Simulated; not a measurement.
# Mo2N monolayer: phonon inputs changed

Wanted: the effect of changed and faulty phonon settings on Mo2N monolayer.

Program: an electronic-structure code. Level of theory: DFT LDA, scalar-relativistic, plane waves, PAW; PAW set soft_1. Results are calculated unless marked as measured.

## 1. Starting point

The cell holds 3 atoms: 1 N and 2 Mo. Its edges and angles: a = 2.760 Å, b = 2.760 Å, c = 28.600 Å, α = 90.0°, β = 90.0°, γ = 120.0°. It derives from Mo2N. Vacuum lies along c.

## 2. Zone-centre response

The cell comes from relaxations at this level that are not shown. The zone centre comes first: it holds the modes that light can see, as far as symmetry allows. No field response is asked, since the mesh shows no gap.

Contents of input.yaml:

```yaml
crystal:
  lattice:
    - [2.7603216515, 0.0, 0.0]
    - [-1.3801608257, 2.3905086728, 0.0]
    - [0.0, 0.0, 28.6]
  atoms:
    - { symbol: "N", position: [0.0, 0.0, 0.3496503497] }
    - { symbol: Mo, position: [0.3333333333, 0.6666666667, 0.3974762439] }
    - { symbol: Mo, position: [0.6666666667, 0.3333333333, 0.3018244554] }
  periodic: [true, true, false]
kpoints:
  mp_grid: { grid: [18, 18, 1] }
hamiltonian:
  xc: lda
  pseudopotentials: { kind: paw, paw: { folder: soft_1 }, xc_functional: pbe }
scf:
  occupations: { method: methfessel_paxton, width: 0.2 }
output:
  eigenvalues: true
phonons:
  method: dfpt
```

Started as:

```console
$ dft run input.yaml --threads 4 --pin off --max-ram 16384MiB --backend cpu --events-out ev --progress --plain --runs-dir out
```

Numbers of over 12 decimals in the logs are rounded to 6 here.

Output:

```text
Warning: crystal.symmetry: narrowed to the stabiliser of the run's FFT grids — unitary ops 12 → 6. A phonons.method: dfpt run fills in the rows of the dynamical matrix that it does not solve by its symmetry operations, which is exact only for operations that map its FFT grids onto themselves: filled in by any other, the frequencies could depend on the order in which like atoms are typed, or, by more than the grids' own error, on where the crystal sits among the grids' points. Excluded: 6 operations. The run can therefore solve more perturbations, solve them on more k-points, or both, and cost more. [rest of the remark cut]
Engine: dft, aarch64-unknown-linux-gnu
Pseudopotentials: kind: paw
Pseudopotential: N, paw, valence charge 5, recommended cutoff 420 eV (normal), soft_1/N.paw
Pseudopotential: Mo, paw, valence charge 14, recommended cutoff 420 eV (normal), soft_1/Mo.paw
Functional definition: SPW92
  exchange = slater_x
  correlation = pw_c
Crystal: 3 atoms, lattice volume = 188.719 Å³
Basis set: ecut = 420 eV, 3677 PW (Γ), exchange–correlation on 40×40×384 points (8 copies of the dense FFT grid, shifted against one another)
Bands: 21, of which v1, the nominal top of the filled ones, is band 17 counted from 1 (16 counted from 0)
Symmetry: 12 space group operations
k-points: 91 of 324 (irreducible under 2 space group operations, time reversal used)
Non-local potential: N, projectors of the file, l = 0: 2, l = 1: 2, l = 2: 1
Non-local potential: Mo, projectors of the file, l = 0: 3, l = 1: 2, l = 2: 2, l = 3: 1
PAW form: soft (Blöchl's): semilocal exchange-correlation on the pseudo side does not see the compensation charge
PAW frozen core: N, regenerated for the run's functional, and the local potential with it (the file was generated under x = pbe(κ = 0.804, μ = 0.219515), c = pbe(β = 0.066725))
PAW frozen core: Mo, regenerated for the run's functional, and the local potential with it (the file was generated under x = pbe(κ = 0.804, μ = 0.219515), c = pbe(β = 0.066725))
PAW one-centre angular grid: N, 110 points (default); XC on 64 Gauss nodes
PAW one-centre angular grid: Mo, 590 points (default); XC on 64 Gauss nodes
Initial density: superposition of atomic densities (neutral atoms: chi_scale 0, normalization atom)
Initial wavefunctions: pseudopotential atomic-orbital guess
Functional: x = slater, c = lda
SCF iter   1: F=—  HF=-10061.407778 eV  |F-HF|=—  |Δ(HF+E_count)|=         —  Δρ=7.78e-2  dr2=1.52e1  ethr=3.10e-3  ⟨swp⟩=11.7  Hψ=16087  notcnv=0
preconditioner: auto → LDOS  [metal: Δε(μ)=0.060 eV  Ē_g=8.304 eV  σ=0.200 eV  W_gap=0.25  n_scr=18 (ndim 8)  ℏωp=11.1 eV  f_vac=0.734  D(μ)=2.08/eV (n_scr^D=12)  β→1.0]
SCF iter   2: F=—  HF=-10058.645417 eV  |F-HF|=—  |Δ(HF+E_count)|=    2.76e0  S|Δr|=    0.00e0  Δρ=5.11e-2  dr2=4.73e0  ethr=3.10e-3  ⟨swp⟩=11.9  Hψ=25463  notcnv=0
automatic band count: the SCF goes on with 25 bands, as 21 were too few: they end inside the smearing window of the response
SCF iter   3: F=—  HF=-10057.649467 eV  |F-HF|=—  |Δ(HF+E_count)|=   9.96e-1  S|Δr|=    0.00e0  Δρ=7.36e-3  dr2=1.38e-1  ethr=3.10e-3  ⟨swp⟩=4.1  Hψ=6764  notcnv=0  defer=145
SCF iter   4: F=—  HF=-10057.621379 eV  |F-HF|=—  |Δ(HF+E_count)|=   2.81e-2  S|Δr|=    0.00e0  Δρ=1.05e-3  dr2=2.18e-3  ethr=4.17e-4  ⟨swp⟩=3.4  Hψ=5239  notcnv=0  defer=145
SCF iter   5: F=—  HF=-10057.620965 eV  |F-HF|=—  |Δ(HF+E_count)|=   4.13e-4  S|Δr|=    0.00e0  Δρ=3.15e-4  dr2=1.72e-4  ethr=6.61e-6  ⟨swp⟩=4.2  Hψ=5280  notcnv=0  defer=145
SCF iter   6: F=—  HF=-10057.620990 eV  |F-HF|=—  |Δ(HF+E_count)|=   2.48e-5  S|Δr|=    0.00e0  Δρ=1.04e-4  dr2=5.59e-5  ethr=5.21e-7  ⟨swp⟩=4.0  Hψ=4948  notcnv=0  defer=145
SCF iter   7: F=—  HF=-10057.620985 eV  |F-HF|=—  |Δ(HF+E_count)|=   4.60e-6  S|Δr|=    0.00e0  Δρ=3.68e-5  dr2=2.68e-6  ethr=1.69e-7  ⟨swp⟩=3.6  Hψ=4375  notcnv=0  defer=145
SCF iter   8: F=—  HF=-10057.621128 eV  |F-HF|=—  |Δ(HF+E_count)|=   1.42e-4  S|Δr|=    0.00e0  Δρ=1.15e-5  dr2=4.85e-7  ethr=8.13e-9  ⟨swp⟩=3.9  Hψ=5061  notcnv=0  defer=146
SCF iter   9: F=—  HF=-10057.621128 eV  |F-HF|=—  |Δ(HF+E_count)|=   1.32e-7  S|Δr|=    0.00e0  Δρ=4.12e-6  dr2=6.72e-8  ethr=1.47e-9  ⟨swp⟩=3.4  Hψ=3858  notcnv=0  defer=146
SCF iter  10: F=—  HF=-10057.621128 eV  |F-HF|=—  |Δ(HF+E_count)|=   1.61e-8  S|Δr|=    0.00e0  Δρ=1.00e-6  dr2=4.64e-9  ethr=2.04e-10  ⟨swp⟩=3.7  Hψ=4153  notcnv=0  defer=146
SCF iter  11: F=—  HF=-10057.621128 eV  |F-HF|=—  |Δ(HF+E_count)|=   7.16e-9  S|Δr|=    0.00e0  Δρ=1.87e-7  dr2=4.70e-11  ethr=1.41e-11  ⟨swp⟩=4.0  Hψ=4586  notcnv=0  defer=146
SCF iter  12: F=-10057.621128 eV  HF=-10057.621128 eV  |F-HF|=8.73e-11  |Δ(HF+E_count)|=  4.15e-10  S|Δr|=    0.00e0  Δρ=3.58e-8  dr2=1.56e-12  ethr=1.00e-12  ⟨swp⟩=26.0  Hψ=22209  notcnv=0
SCF 1 converged in 12 iterations: F = -10057.621128 eV  dr2 = 1.56e-12
  greatest PAW one-centre occupation: 0.998 electrons in one spin orbital (limit 2), on the Mo atom at site 2 (counted from 0), in its partial waves of l = 0
DFPT response loops at Γ: preconditioner auto → none (partly filled bands, converged f_vac=0.742); β = 0.50; Broyden in place of MSR1
SCF converged after 12 iterations
Stability not checked: this state was not tested for a lower state beside it, because cold or Methfessel-Paxton smearing, or corrected tetrahedra, fill the levels in a way that the test cannot read (fill_not_monotonic; see scf.lower_state_search)
Free energy (F): -10057.621128 eV
Harris-Foulkes:  -10057.621128 eV  (|F-HF|=8.73e-11)
Internal energy: -10057.620174 eV  (E = F + TS)
E sigma→0 (E₀):  -10057.620889 eV
Entropy (-TS):   -0.000954 eV (-0.318 meV/atom)
Fermi energy:    -5.360934 eV
--- Per-component energies (eV) ---
  E_band       = -938.717838
  E_kinetic    = 975.995056
  E_local      = -85429.461532  (includes V_loc(G=0)·N_el)
  E_nonlocal   = 344.599298
  E_hartree    = 42014.896825
  E_xc         = -407.919825
  E_vxc        = -511.917709  (∫ρ·V_xc dr)
  E_paw        = -6318.903761  (= ΣΔE_a)
  E_vpaw       = -347.727415  (= ΣTr[D̂ρ^β])
  E_aug_tail   = 0.000948  (compensation charges beyond the density's cutoff)
  E_ewald      = 38762.147142
  E_core_change = 1.025675  (= ΣΔE_core)
  E_smearing   = -0.000954  (= −TS)
  E_closure    = -0.000000  (closes the sum)
  Σ components = -10057.621128   (vs F -10057.621128, Δ=0.00e0)
--- Band table (eV; the first three rows and the last of 91) ---
  k-point 0: bands = [... 13 lower, -6.6852, -6.6852, -6.4625, -6.3768, -5.7546, -4.9140, -4.9140, -4.4423, ... 4 higher]
  k-point 1: bands = [... 13 lower, -6.9734, -6.5778, -6.4044, -6.3874, -5.8209, -5.0300, -5.0145, -4.3103, ... 4 higher]
  k-point 2: bands = [... 13 lower, -7.4665, -6.6632, -6.3220, -6.2607, -5.7403, -5.1122, -5.1044, -4.1122, ... 4 higher]
  k-point 90: bands = [... 13 lower, -7.3396, -6.9445, -6.5676, -5.2921, -4.0779, -3.6773, -2.4916, -2.2767, ... 4 higher]
  ° read free of the cell's end (the report's vacuum.weakly_bound_levels)
--- Phonons (Γ-DFPT): 6 representative perturbations + reference, on 91 of 324 k-points (Σ response iterations 31) ---
  ASR residual: 6.321e-5 → 0.000e0 eV/Å²; symmetrization residual: 1.313e-5 eV/Å²
  The last average, over the group as it would stand without the narrowing to the FFT grids, took up to 2.951e-7 eV/Å² of the zone centre's force constants
  ASR residual per site (eV/Å²): 1.56e-5 6.26e-5 6.32e-5
  Γ frequencies (cm⁻¹): 0.00 0.00 0.00 134.47 134.47 188.30 296.16 296.16 640.11
  non-analytic LO–TO correction: not included (Born effective charges unavailable; polar crystals: no LO–TO splitting at Γ)
```

It took 72 s on 4 threads of Arm Neoverse V2, shared host; peak memory 1.3 GiB.

Numbers from this step:

| Item | Value |
| --- | --- |
| gap on the k-mesh | 0 eV |
| sum-rule residual before enforcement | 6.32e-5 eV/Å² |
| point group | -3m |
| area per atom | 2.2 Å² |
| highest optical mode at the zone centre (no LO-TO term) | 640.1 cm⁻¹ |
| lowest optical zone-centre mode | 134.5 cm⁻¹ |

Patterns of degenerate modes are one choice out of their space. The modes at Γ (shares of kinetic energy by element, %):

| mode | frequency (cm⁻¹) | symmetry | N % | Mo % |
| --- | --- | --- | --- | --- |
| 1 | 0.0 | acoustic | 7 | 93 |
| 2 | 0.0 | acoustic | 7 | 93 |
| 3 | 0.0 | acoustic | 7 | 93 |
| 4 | 134.5 | Eg | 0 | 100 |
| 5 | 134.5 | Eg | 0 | 100 |
| 6 | 188.3 | A1g | 0 | 100 |
| 7 | 296.2 | Eu | 93 | 7 |
| 8 | 296.2 | Eu | 93 | 7 |
| 9 | 640.1 | A2u | 93 | 7 |

Displacements in mode 4 (134.5 cm⁻¹), the largest set to 1:
```
N1   0.00  0.00  0.00
Mo2 -0.06  1.00  0.00
Mo3  0.06 -1.00  0.00
```

Displacements in mode 9 (640.1 cm⁻¹), the largest set to 1:
```
N1   0.00  0.00  1.00
Mo2  0.00  0.00 -0.07
Mo3  0.00  0.00 -0.07
```

Before it was imposed, the acoustic sum rule was missed by 6.3e-5 eV/Å². Small misses are needed for a sound result but don't prove that mesh and cutoff are converged. The lowest optical mode is real, 134 cm⁻¹.

## 3. The dispersion

Stability and thermal properties need the whole zone. Linear response on a 6×6×1 q mesh gives force constants as far as a supercell of that size would.

Changes to input.yaml since step 2:

```diff
@@ -21 +21,10 @@
   method: dfpt
+  qmesh: [6, 6, 1]
+  temperatures: { t_max: 1000, t_step: 50 }
+  qpath:
+    path:
+      - [0.0, 0.0, 0.0]
+      - [0.5, 0.0, 0.0]
+      - [0.33333333, 0.33333333, 0.0]
+      - [0.0, 0.0, 0.0]
+    npoints: 10
```

Output:

```text
[...]
Crystal: 3 atoms, lattice volume = 188.719 Å³
Basis set: ecut = 420 eV, 3677 PW (Γ), exchange–correlation on 40×40×384 points (8 copies of the dense FFT grid, shifted against one another)
Bands: 21, of which v1, the nominal top of the filled ones, is band 17 counted from 1 (16 counted from 0)
Symmetry: 12 space group operations
k-points: 37 of 324 (irreducible under 6 space group operations, time reversal used)
[...]
SCF iter   1: F=—  HF=-10061.407594 eV  |F-HF|=—  |Δ(HF+E_count)|=         —  Δρ=7.78e-2  dr2=1.52e1  ethr=3.10e-3  ⟨swp⟩=11.6  Hψ=6520  notcnv=0
[...]
SCF iter  12: F=-10057.621128 eV  HF=-10057.621128 eV  |F-HF|=6.91e-11  |Δ(HF+E_count)|=  2.93e-10  S|Δr|=    0.00e0  Δρ=5.80e-8  dr2=5.33e-12  ethr=1.00e-12  ⟨swp⟩=25.9  Hψ=8993  notcnv=0
SCF 1 converged in 12 iterations: F = -10057.621128 eV  dr2 = 5.33e-12
[...]
phonons: the bands overlap, so this run is a metal and interpolates without the dipole-dipole term. If the crystal is really an insulator or semiconductor, its LO-TO splitting is missing
NSCF: frozen V_eff on 37 k-points
WARN: eigensolver did not converge (k=0): 1 band(s) unlocked after 2 eigensolves, warm-restarted (20 sweeps on the last) at ethr=1.25e-12 eV (storage-precision floor; scheduled 1.00e-12 eV) (lowest unlocked band 24, counted from 0; max residual 1.65e-4 eV among the unlocked bands, 1.65e-4 eV over every band; other slots of this pass that fall short are told together in one closing line; warning suppressed until the next SCF loop or pass starts)
WARN: eigensolver did not converge in 31 slots of this pass, the one above among them; of largest residual over every band (k=26): 1 band(s) unlocked (lowest unlocked band 24, counted from 0; max residual 2.06e-2 eV among the unlocked bands, 2.06e-2 eV over every band); of lowest unlocked band (k=0): band 24
[...]
DFPT response loops at q = (0, 0, 0) (fractional): preconditioner auto → none (partly filled bands, converged f_vac=0.742); β = 0.50; Broyden in place of MSR1
[...]
SCF converged after 12 iterations
[...]
Free energy (F): -10057.621128 eV
[...]
Internal energy: -10057.620174 eV  (E = F + TS)
E sigma→0 (E₀):  -10057.620889 eV
Entropy (-TS):   -0.000954 eV (-0.318 meV/atom)
Fermi energy:    -5.360934 eV
[...]
--- Band table (eV; the first three rows and the last of 37) ---
  k-point 0: bands = [... 13 lower, -6.6852, -6.6852, -6.4625, -6.3768, -5.7546, -4.9140, -4.9140, -4.4423, ... 4 higher]
  k-point 1: bands = [... 13 lower, -6.9734, -6.5778, -6.4044, -6.3874, -5.8209, -5.0300, -5.0145, -4.3103, ... 4 higher]
  k-point 2: bands = [... 13 lower, -7.4665, -6.6632, -6.3220, -6.2607, -5.7403, -5.1122, -5.1044, -4.1122, ... 4 higher]
  k-point 36: bands = [... 13 lower, -7.0069, -7.0069, -6.7045, -4.5617, -4.5617, -3.4549, -3.4549, -2.3072, ... 4 higher]
  ° read free of the cell's end (the report's vacuum.weakly_bound_levels)
--- Phonons (Γ-DFPT): 6 representative perturbations + reference (Σ response iterations 31) ---
  ASR residual: 1.250e-4 → 0.000e0 eV/Å²; symmetrization residual: 2.834e-6 eV/Å²
[...]
ASR residual per site (eV/Å²): 1.45e-5 1.25e-4 1.25e-4
  Γ frequencies (cm⁻¹): 0.00 0.00 0.00 134.47 134.47 188.30 296.16 296.16 640.11
--- Phonons (arbitrary-q DFPT): 7 irreducible q on the 6×6×1 mesh ---
  q = [0.0000, 0.0000, 0.0000] (star 1, of the zone-centre solve; hermiticity 2.88e-7, symmetrization 4.39e-11, taken by the last average 1.01e-8): 0.00 0.00 0.00 134.47 134.47 188.30 296.16 296.16 640.11
  q = [0.0000, 0.1667, 0.0000] (star 6, 9 solved perturbations on 171 of 324 k-point pairs; hermiticity 3.59e-7, symmetrization 2.49e-10, taken by the last average 4.37e-8): 45.18 72.47 91.85 124.25 157.46 195.91 314.33 383.33 620.07
[...]
q = [0.1667, 0.1667, 0.0000] (star 6, 6 solved perturbations in 1485 linear systems a pass and spin channel, the states on 324 of 324 k-point pairs; hermiticity 5.10e-7, symmetrization 2.43e-10, taken by the last average 5.94e-8): 58.76 85.10 131.35 132.49 197.85 229.32 343.72 480.19 602.25
[...]
sum rule: each row above includes the acoustic sum rule's correction from the zone centre's row sums; it moved no ω² by more than (0.60 cm⁻¹)²
  mesh force constants: q→R imaginary residual 3.78e-18; ASR residual 1.250e-4 → 0.000e0 eV/Å²; symmetrization residual 1.421e-14 eV/Å²
  interpolated dispersion: 31 rows × 9 modes
  density of states and harmonic sums: on the 30×30×1 q-mesh, interpolated from the force constants of a 6×6×1 supercell (no non-analytic term)
  largest difference from the sums on the solved wave vectors: F 3.61e-2 eV, S 4.36e-5 and C_V 7.47e-6 eV/K
  zero-point energy: 0.146845 eV/cell   skipped modes (ω ≤ 0): 17, of them read as no rigid motion or as one in doubt: 14 (1.600e-1 modes/cell left out, lowest -27.45 cm⁻¹)   left out of the sums: 1.81e-2 of the cell's modes: C_V's classical limit lies that fraction below 3 k_B per atom; for a crystal, a wire or a layer, F and S can be off by more, and a phonons.interpolated_qmesh denser along its periods is the remedy for the sampling
```

Elapsed: 17 min, on 4 threads; peak memory 2.9 GiB; 68 min of CPU time.

Numbers from this step:

```yaml
sum_rule_residual_before_enforcement: 1.25e-4 eV/Å²
lowest_frequency_on_the_path: -18.66 cm⁻¹
highest_frequency_on_the_path_or_at_a_solved_wavevector: 640.1 cm⁻¹
lowest_mode_on_the_q_mesh_acoustic_modes_at_gamma_apart: -9.57 cm⁻¹
```

Frequencies (cm⁻¹) solved at each irreducible wavevector; negative means imaginary. Frequencies by wavevector, by row:

| q in reciprocal lattice units | star | mode 1 | mode 2 | mode 3 | mode 4 | mode 5 | mode 6 | mode 7 | mode 8 | mode 9 |
| --- | --- | --- | --- | --- | --- | --- | --- | --- | --- | --- |
| 0 0 0 | 1 | 0 | 0 | 0 | 134.5 | 134.5 | 188.3 | 296.2 | 296.2 | 640.1 |
| 0 0.1667 0 | 6 | 45.2 | 72.5 | 91.8 | 124.2 | 157.5 | 195.9 | 314.3 | 383.3 | 620.1 |
| 0 0.3333 0 | 6 | -9.6 | 123.7 | 155.4 | 159.8 | 198.4 | 239.3 | 353.6 | 531.8 | 593 |
| 0 -0.5 0 | 3 | 64.1 | 146.9 | 173.3 | 206.2 | 208.6 | 256.2 | 385.8 | 526.7 | 615.7 |
| 0.1667 0.1667 0 | 6 | 58.8 | 85.1 | 131.3 | 132.5 | 197.8 | 229.3 | 343.7 | 480.2 | 602.2 |
| 0.1667 0.3333 0 | 12 | 43.1 | 137.7 | 180.7 | 188.3 | 218.7 | 250.3 | 415.2 | 536 | 588 |
| 0.3333 0.3333 0 | 2 | 112.5 | 112.5 | 199.6 | 206.1 | 206.1 | 262 | 524.2 | 524.2 | 560.7 |

Symmetry leaves 7 wavevectors to solve. The lowest mode among them, the acoustic zeros apart, lies at q = (0, 0.333, 0) and is slightly imaginary, 9.6i cm⁻¹, too near zero to call. Between them the interpolated path dips to 19i cm⁻¹.

## 4. Test: a supercell key

The change under test: a supercell key. Against the base run the input also has no q mesh and a cap on SCF iterations.

This step: DFT LDA, scalar-relativistic, plane waves, PAW.

input.yaml, the sections that differ from step 3:

```yaml
scf:
  occupations: { method: methfessel_paxton, width: 0.2 }
  max_iter: 80
phonons:
  method: dfpt
  supercell: [2, 2, 2]
# crystal, kpoints, hamiltonian, output: as in step 3
```

Output:

```text
Error: invalid value for `phonons.supercell`: set with method: dfpt — a finite-displacement knob: the key is read under method: fd alone, which displaces atoms in that supercell; dfpt displaces nothing. How far the force constants reach is set under fd by supercell's repeats or qmesh's divisions, and under dfpt by the divisions of qmesh, the mesh of wave vectors that it solves, the costly one; without qmesh dfpt forms no density of states and no thermodynamic sums. Remove supercell
```

Elapsed: 0.02 s, on 4 threads; peak memory 0.033 GiB.

The input was rejected at the start.

The program's message: “Error: invalid value for `phonons.supercell`: set with method: dfpt — a finite-displacement knob: the key is read under method: fd alone, which displaces atoms in that supercell; dfpt displaces nothin …”

The fault put into the input: a supercell asked of linear response.

(Part 1 of 2 ends here.)

[Logs are printed without paths, hosts, clocks, repeated set-up lines and the standing remarks that a program may print on its own settings, such as how far it seeks lower states.]

[Hosts, paths, dates, database ids (printed as entryN), source tags and the programs' standing remarks are cut or masked in the printed files.]
